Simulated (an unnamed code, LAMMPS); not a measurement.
# How settings change the result for K+ BF4- in propylene carbonate and diethyl carbonate at 330 K (197 atoms), part 2 of 2

Aim: see how far forces, energy, pressure and gap of K+ BF4- in propylene carbonate and diethyl carbonate at 330 K (197 atoms) move when the settings change, and what each change costs. A setting counts as converged where the r.m.s. difference of forces stays under 1 % of the r.m.s. force.

unnamed code; Kohn-Sham DFT, PBE+D4, PAW (set soft_2), plane waves.

The cell: 55 C, 36 O, 100 H, 1 B, 4 F and 1 K. The network of contacts between molecules at the start is that of the classical potential that made the cell. The density was typed from a rule of thumb and may lie off the real one at this temperature. The Brillouin zone is sampled at Γ only, in a cell whose shortest periodic width is 13 Å.

So far. Step 5 (Spin polarised): Forces differ from the reference by 0.015 meV/Å r.m.s., 0.0017 % of their size. It took 49 s and 17 cycles; the reference's time can't be set against it, since the two runs asked for unlike analyses. The run ended on the unpolarised solution; from a start without moments that doesn't show that none is preferred. Step 6 (Own harder PAW set (1050 eV)): Forces differ from the reference by 10 meV/Å r.m.s., 1.1 % of their size; the gap by +0.0052 eV.

### 7. Support functions medium

With localised support functions most steps grow linearly with size, though the diagonalisation grows faster unless the density matrix is cut; this run measures error and cost at this size. Besides, the program derives a nominal cutoff of 631 eV for this run, against the reference's 420.

This step: Kohn-Sham DFT, PBE+D4, PAW (set soft_2), localised support functions (medium) (unnamed code).

input.yaml reads:

```yaml
crystal:
  lattice:
    - [13.26501, 0.0, 0.0]
    - [0.0, 13.26501, 0.0]
    - [0.0, 0.0, 13.26501]
  atoms:
    [... the 197 atom lines of step 3 ...]
kpoints:
  mp_grid: { grid: [1, 1, 1] }
hamiltonian:
  xc: pbe
  dispersion: d4
scf:
  occupations: { method: fermi_dirac, width: 0.025 }
  eigensolver: { kind: { support_functions: { accuracy: medium } } }
  max_iter: 150
output:
  forces: true
  stress: true
  populations: true
  dos:
    method: { smearing: { sigma: 0.15 } }
    de: 0.1
    projected: { site_lists: { B: [B], C: [C], F: [F], H: [H], K: [K] } }
  eigenvalues: true
```

The run is started by

```console
$ dft run input.yaml --threads 8 --pin off --max-ram 15872MiB --backend cpu --events-out ev --progress --plain --runs-dir out
```

It took 3.8 min on 8 threads of Intel Xeon Platinum 8259CL at 2.50GHz (Skylake/Cascade Lake), shared host; peak memory 7.1 GiB.

The program notes that the band table was not solved further than the SCF left it and it switched symmetry off.

Keys that differ from the reference: support_functions.accuracy = "medium" and scf.max_iter = 150.

Forces differ from the reference by 5.7 meV/Å r.m.s., 0.61 % of their size, within a tolerance of 1 %; the energy by -4.3 meV/atom and the pressure by -0.026 GPa. It took 3.8 min and 15 cycles; the reference's time can't be set against it, since the two runs asked for unlike analyses.

### 8. Cost against change

Each row is set against the plane-wave reference (Kohn-Sham DFT, PBE+D4, PAW (set soft_2), plane waves; r.m.s. force component 0.936 eV/Å). Energies are set beside the reference only for runs with its functional, potentials and electron count. Times are for 8 threads of Intel Xeon Platinum 8259CL at 2.50GHz (Skylake/Cascade Lake), shared host. The reference's time includes ELF and grids, which some other runs skip.

```csv
run,"Δ force, r.m.s. (meV/Å)",share of r.m.s. force (%),Δ energy (meV/atom),Δ pressure (GPa),Δ gap (eV),cycles,time,host memory (GiB)
reference,-,-,-,-,-,11,32 s,3.5
charge -1 (spin polarised),121,12.9,-,-,-,36,1.7 min,5.8
spin polarised §,0.015,0.0017,0,0,1.0e-4,17,49 s,3.9
own harder PAW set (1050 eV),10.2,1.09,-,0.0163,0.0052,16,2.8 min,12
support functions medium,5.72,0.611,-4.31,-0.026,-9.0e-4,15,3.8 min,7.1
```

§ No starting moments were typed, so this run doesn't test for magnetism.

### 9. The reference in detail

The comparisons rest on this run, so its electronic structure is set out here.

Neighbours are counted within 1.34 Å (H-C), 1.85 Å (C-C), 1.73 Å (C-O), 3.15 Å (O-K), 1.72 Å (F-B), 3.04 Å (F-K).

Length of the force by element and coordination:

```csv
element,coordination,atoms,mean length of the force (eV/Å),spread,least,most
B,all,1,2.22,0,2.22,2.22
C,all,55,1.90,0.820,0.109,4.68
C,3,12,1.75,1.18,0.109,4.68
C,4,43,1.94,0.681,0.49,3.06
F,all,4,1.78,0.350,1.48,2.34
F,1,2,1.48,0.0049,1.48,1.49
F,2,2,2.09,0.249,1.84,2.34
H,all,100,1.05,0.561,0.176,2.62
K,all,1,0.387,0,0.387,0.387
O,all,36,1.66,0.819,0.281,3.60
O,1,8,1.25,0.614,0.281,2.35
O,2,28,1.78,0.831,0.578,3.60
```

Löwdin charges by element and coordination (they lack the spilled electrons, 0.038 e an atom on average):

```csv
element,coordination,atoms,mean charge (e),spread,least,most
B,all,1,0.887,0,0.887,0.887
C,all,55,-0.0159,0.425,-0.493,0.717
C,3,12,0.697,0.011,0.676,0.717
C,4,43,-0.215,0.224,-0.493,0.109
F,all,4,-0.395,0.0169,-0.412,-0.367
F,1,2,-0.381,0.0137,-0.395,-0.367
F,2,2,-0.408,0.0042,-0.412,-0.404
H,all,100,0.198,0.0166,0.161,0.237
K,all,1,0.860,0,0.860,0.860
O,all,36,-0.326,0.0759,-0.466,-0.246
O,1,8,-0.439,0.0211,-0.466,-0.403
O,2,28,-0.293,0.051,-0.429,-0.246
```

Density of states as counts of states in windows of 1 eV (from the Fermi level), total and the larger projections:

```csv
from (eV),to (eV),total,C p,H s,C s
-18,-17,0.0,0.0,0.0,0.0
-17,-16,5.3,0.6,0.9,2.9
-16,-15,19.0,1.7,3.3,9.8
-15,-14,13.8,1.4,3.4,7.5
-14,-13,15.1,1.8,2.1,4.1
-13,-12,19.0,3.6,3.5,5.6
-12,-11,26.9,6.7,4.5,6.2
-11,-10,8.8,2.5,1.9,1.8
-10,-9,33.2,13.3,4.7,2.1
-9,-8,37.1,13.7,4.7,1.3
-8,-7,49.1,17.3,5.8,0.8
-7,-6,46.5,22.0,6.4,0.4
-6,-5,70.3,31.6,14.9,0.3
-5,-4,57.5,22.2,13.0,0.3
-4,-3,62.7,11.8,8.3,0.2
-3,-2,29.8,3.3,1.9,0.1
-2,2,0.0,0.0,0.0,0.0
2,3,8.2,3.6,0.5,0.4
3,4,32.0,11.0,5.0,2.2
4,5,36.0,6.7,9.2,4.1
```

Between -26 and -18 eV lie 80 more states.

Not all projections were asked for or kept, so they needn't add up to the total.

The levels nearest the highest filled one (over half full), pooled over k-points and spins:

```csv
level less the highest filled one (eV),occupation
-0.290,2
-0.241,2
-0.235,2
-0.213,2
-0.119,2
0,2
4.83,0
4.99,0
5.12,0
5.39,0
5.45,0
5.56,0
```

ELF in the bc plane at fractional x = 0.058, with atoms of H and C and O and F and K within 0.2 Å of it. It is the smooth field of the valence electrons, not physical close to the nuclei.

Ten even steps from '0' (0.00 × 1e-1) to '9' (9.98 × 1e-1), each cell a mean:
```
0000110013321000565699972000111279973
0016885100111000013799993006885589996
0038997214898400000489961039998668863
0013564237999500000013200027986321100
0025786324774112320000000000110022210
0049998300100256542000000000000145530
0015786100113577642000000000000011100
0000000000135445310011000000000000000
0100000000013543112688300466300000000
4421011000002344547999503999830000001
6752000000001224316998204999743100014
6675100000000013677631001466789820157
6687400000000235766531000224899940278
7775100000016999724774000113699820157
1100000000017999867884100000133100000
6642000000002687423320000000000000146
7886100222100010000000022100000000488
6786005777520001455543345433333200488
8851016777741006999624545656767620168
2112213777520005998635313424678750002
0267752343211000233577324763246630000
0368874246676300001467435773001200000
0146641267577400565688622463000000000
0001100157876201898646520010000001100
```
Columns run along b (13.3 Å), rows up along c (13.3 Å). Atoms in or near the plane, at fractional coordinates: H at (0.72, 0.57), H at (0.81, 0.48), C at (0.47, 0.55), C at (0.47, 0.44), H at (0.30, 0.85), H at (0.54, 0.59), H at (0.40, 0.40), C at (0.55, 0.20), H at (0.58, 0.95), O at (0.02, 0.49), F at (0.28, 0.05), K at (0.01, 0.28).

Valence density in the bc plane at fractional x = 0.058, with atoms of H and C and O and F and K within 0.2 Å of it. It is the smooth field of the valence electrons, not physical close to the nuclei.

Ten steps, logarithmic in the rise over the least value, from '0' (0 e/Å³) to '9' (11 e/Å³), each cell a mean:
```
0000000001210000012456420000000112210
0000111000110000001235420000122234320
0001222112332100000011100001233333210
0001222223554100000000000000122211100
0001233223442111100000000000000111100
0001232111122344310000000000000011100
0000111000123566420000000000000000000
0000000000124565320000000000000000000
0000000000012444322221000000000000000
1211000000001244545552100233210000001
4432100000000134566542001245321000013
7763100000000013565421000133443200125
8873100000000023565420000112344210136
5532000000000235666531000001122100013
1110000000000245544421000000000000001
4421000000000012211110000000000000023
7753000010000000000111111000000000246
7763112454200000112333333222211100257
6542114798410000245555544554444210135
1112224687410000235565434565554310001
0136653444321000012455434654332100000
0146753346763100012355434542110000000
0023322258985200123456432221000000000
0000000136763100124565421000000000000
```
Columns run along b (13.3 Å), rows up along c (13.3 Å). Atoms in or near the plane, at fractional coordinates: H at (0.72, 0.57), H at (0.81, 0.48), C at (0.47, 0.55), C at (0.47, 0.44), H at (0.30, 0.85), H at (0.54, 0.59), H at (0.40, 0.40), C at (0.55, 0.20), H at (0.58, 0.95), O at (0.02, 0.49), F at (0.28, 0.05), K at (0.01, 0.28).

Mean Löwdin charges: B +0.89, C -0.02, F -0.39, H +0.20, K +0.86, O -0.33 e (they miss 1.3 % of the electrons, so they add up to more than the cell's charge).

### 10. Local order

Bonds and neighbours are counted at the geometry of the runs.

Density 1.04 g/cm³, 11.85 Å³ an atom.

g(r), total and by pair (bins of 0.2 Å):

```csv
r (Å),total,H-H,H-C,H-O,H-F,H-B,H-K
1.00,2.27,0.00,8.00,0.00,0.00,0.00,0.00
1.20,2.11,0.00,6.10,0.00,0.00,0.00,0.00
1.40,1.43,0.00,0.00,0.00,0.00,0.00,0.00
1.60,0.47,0.47,0.00,0.00,0.00,0.00,0.00
1.80,0.99,3.85,0.00,0.00,0.00,0.00,0.00
2.00,0.69,0.15,0.95,2.04,0.00,0.00,0.00
2.20,1.52,0.53,2.88,0.77,0.00,0.00,0.00
2.40,1.18,1.80,0.32,0.84,0.78,0.00,0.00
2.60,0.91,1.24,0.59,1.65,0.97,0.00,1.30
2.80,0.66,0.93,0.49,1.03,0.88,0.00,0.00
3.00,0.72,1.14,0.52,0.92,1.32,0.00,1.01
3.20,0.77,0.76,0.88,0.96,0.43,1.81,0.00
3.40,0.84,0.53,0.94,1.24,0.97,0.77,0.00
3.60,0.77,0.59,0.95,0.76,1.28,1.43,0.74
3.80,0.94,0.84,0.89,1.46,0.82,3.25,1.94
4.00,0.94,0.83,0.83,1.07,1.58,0.60,0.60
4.20,0.99,0.82,0.97,1.17,1.82,1.08,0.51
4.40,1.08,1.13,0.98,1.07,0.85,1.41,0.50
4.60,1.12,1.14,1.11,1.10,1.41,1.77,0.87
4.80,1.03,1.04,1.02,0.95,1.30,2.82,1.64
5.00,1.04,0.97,1.12,0.91,1.02,0.38,0.74
5.20,1.08,0.95,1.19,1.03,1.20,0.67,1.38
5.40,1.08,1.15,1.03,1.01,0.56,1.27,0.95
5.60,0.99,1.02,0.94,0.91,1.42,0.92,1.48
5.80,1.08,1.07,1.18,1.02,1.38,0.83,0.55
6.00,0.97,0.97,0.97,0.91,0.58,0.26,1.02
6.20,1.01,0.97,1.10,0.91,0.48,1.46,1.45
6.40,1.04,1.10,1.06,1.02,1.02,0.45,2.02
```

Bonds by pair of elements; cutoffs follow the first minimum of g(r), held within bounds set by covalent radii, and pairs that aren't listed don't count as bonded:

```csv
pair A-B,cutoff (Å),bonds,mean length (Å),spread (Å),shortest (Å),B about A,A about B
H-C,1.34,100,1.09,0.032,1.02,1,1.82
C-C,1.85,24,1.50,0.028,1.44,0.873,0.873
C-O,1.73,60,1.36,0.078,1.21,1.09,1.67
O-K,3.15,4,2.79,0.213,2.52,0.111,4
F-B,1.72,4,1.42,0.026,1.39,1,4
F-K,3.04,2,2.77,0.185,2.58,0.5,2
```

How many atoms have how many bonded neighbours:

```csv
element,mean,1,2,3,4,6
B,4,0,0,0,1,0
C,3.78,0,0,12,43,0
F,1.5,2,2,0,0,0
H,1,100,0,0,0,0
K,6,0,0,0,0,1
O,1.78,8,28,0,0,0
```

Bond angles, per cent of each kind in bins of 5°:

```csv
angle (°),C-C-H,H-C-H,H-C-O,O-C-O,C-C-O
95–100,1.9,1.3,0.0,0.0,6.9
100–105,7.6,19.7,9.3,0.0,27.6
105–110,35.2,40.8,46.5,19.4,41.4
110–115,41.9,25.0,34.9,13.9,24.1
115–120,13.3,13.2,9.3,2.8,0.0
120–125,0.0,0.0,0.0,27.8,0.0
125–130,0.0,0.0,0.0,36.1,0.0
```

Bond angles (no mean is given where the spread exceeds 20°):

```csv
angle,count,mean (°),spread (°)
C-C-H,105,110,4.3
H-C-H,76,109,4.7
H-C-O,43,110,3.4
O-C-O,36,120,8
C-C-O,29,106,4.2
```

Bond length by coordination (bonds to H left out):

```csv
element,coordination,atoms,mean bond length (Å)
C,3,12,1.32
C,4,43,1.48
F,1,2,1.42
F,2,2,2.09
O,1,8,1.23
O,2,28,1.49
```

Rings of the network by King's shortest-path rule, up to 12 atoms, one path for each pair of neighbours; H, halogens, alkali and alkaline-earth atoms are left out, and the last column divides by all other atoms, bonded or not:

```csv
ring size (atoms),rings,per network atom
5,5,0.054
```

Counting bonds as in the table, all B atoms have 4, 78 % of C atoms have 4, 50 % of F atoms have 1 and as many 2 and all H atoms have 1 bonded neighbour. The C-C-H angle averages 110° with a spread of 4°. All rings counted have 5 atoms.

A closer look about C157, which bears the longest force: 8 atoms, nearest first, numbered in the order of the input, with positions taken from that point.

```csv
atom,x,y,z,distance (Å),bonds,Löwdin charge (e),Fx,Fy,Fz (eV/Å)
C157,0.00,0.00,0.00,0.00,3,0.70,2.66,3.39,-1.83
O158,0.46,1.18,0.05,1.26,2,-0.43,-1.68,-3.08,0.81
O156,0.57,-1.08,0.57,1.35,2,-0.25,-0.51,0.17,0.22
O159,-0.87,-0.36,-0.98,1.36,2,-0.27,-0.88,1.57,0.27
C155,-0.28,-2.15,0.18,2.18,4,-0.08,-1.24,-1.76,0.43
C154,-0.83,-1.76,-1.17,2.27,4,0.10,2.81,-0.76,0.94
H165,-1.18,-2.08,0.77,2.51,1,0.20,-0.25,-0.45,1.20
H162,1.08,-1.50,-1.95,2.68,1,0.19,-0.26,-0.61,-0.45
```

The column of bonds counts only the pairs H-C within 1.34 Å, C-C within 1.85 Å, C-O within 1.73 Å, O-K within 3.15 Å, F-B within 1.72 Å, F-K within 3.04 Å; other neighbours, such as metal atoms beside each other in a compound, aren't counted, and periodic images can show an atom twice.

### 11. Outcome

| Item | Value |
| --- | --- |
| free energy per atom | -206.8519 eV/atom |
| pressure | 0.898 GPa |
| r.m.s. force component | 0.9356 eV/Å |
| gap (highest filled to lowest empty level) | 4.827 eV |
| wall time of the 5 DFT runs | 9.7 min |

In words: No finished run tests a higher cutoff or a denser k-mesh on its own, so convergence there is open. Of the numerical variants, support functions medium (0.61 %) stays within 1 % of the reference. The change to own harder PAW set (1050 eV) moves the forces by 10 meV/Å r.m.s. (1.1 %). Left aside here: spin polarised (0.015 meV/Å). At 197 atoms the run with support functions medium takes roughly 7.2 times the time of plane waves (whose run also made extra analyses, so the like-for-like ratio is larger), in 15 SCF cycles against 11. In energy the support functions at preset levels lie below plane waves at 420 eV. Their grid holds more waves than that cutoff, so part of the difference is likely the reference's own basis error.

Filled and empty levels are parted by 4.83 eV (at Γ alone); a semilocal functional tends to put such gaps too low. In a disordered cell it changes from sample to sample and from frame to frame. Counting bonds as in the table, all B atoms have 4, 78 % of C atoms have 4, 50 % of F atoms have 1 and as many 2 and all H atoms have 1 bonded neighbour.

Caveats: In the spin-polarised runs the search for a state of lower energy was switched off. The force components of 0.94 eV/Å r.m.s. come partly from thermal motion and partly from the difference between the classical potential and DFT, above all in bond lengths inside molecules. The pressure of a single frame lacks the kinetic term. Charged cells carry a uniform neutralising background, with no correction for images.

[Logs are printed without paths, hosts, clocks, repeated set-up lines and the standing remarks that a program may print on its own settings, such as how far it seeks lower states.]

[Hosts, paths, dates, database ids (printed as entryN), source tags and the programs' standing remarks are cut or masked in the printed files.]
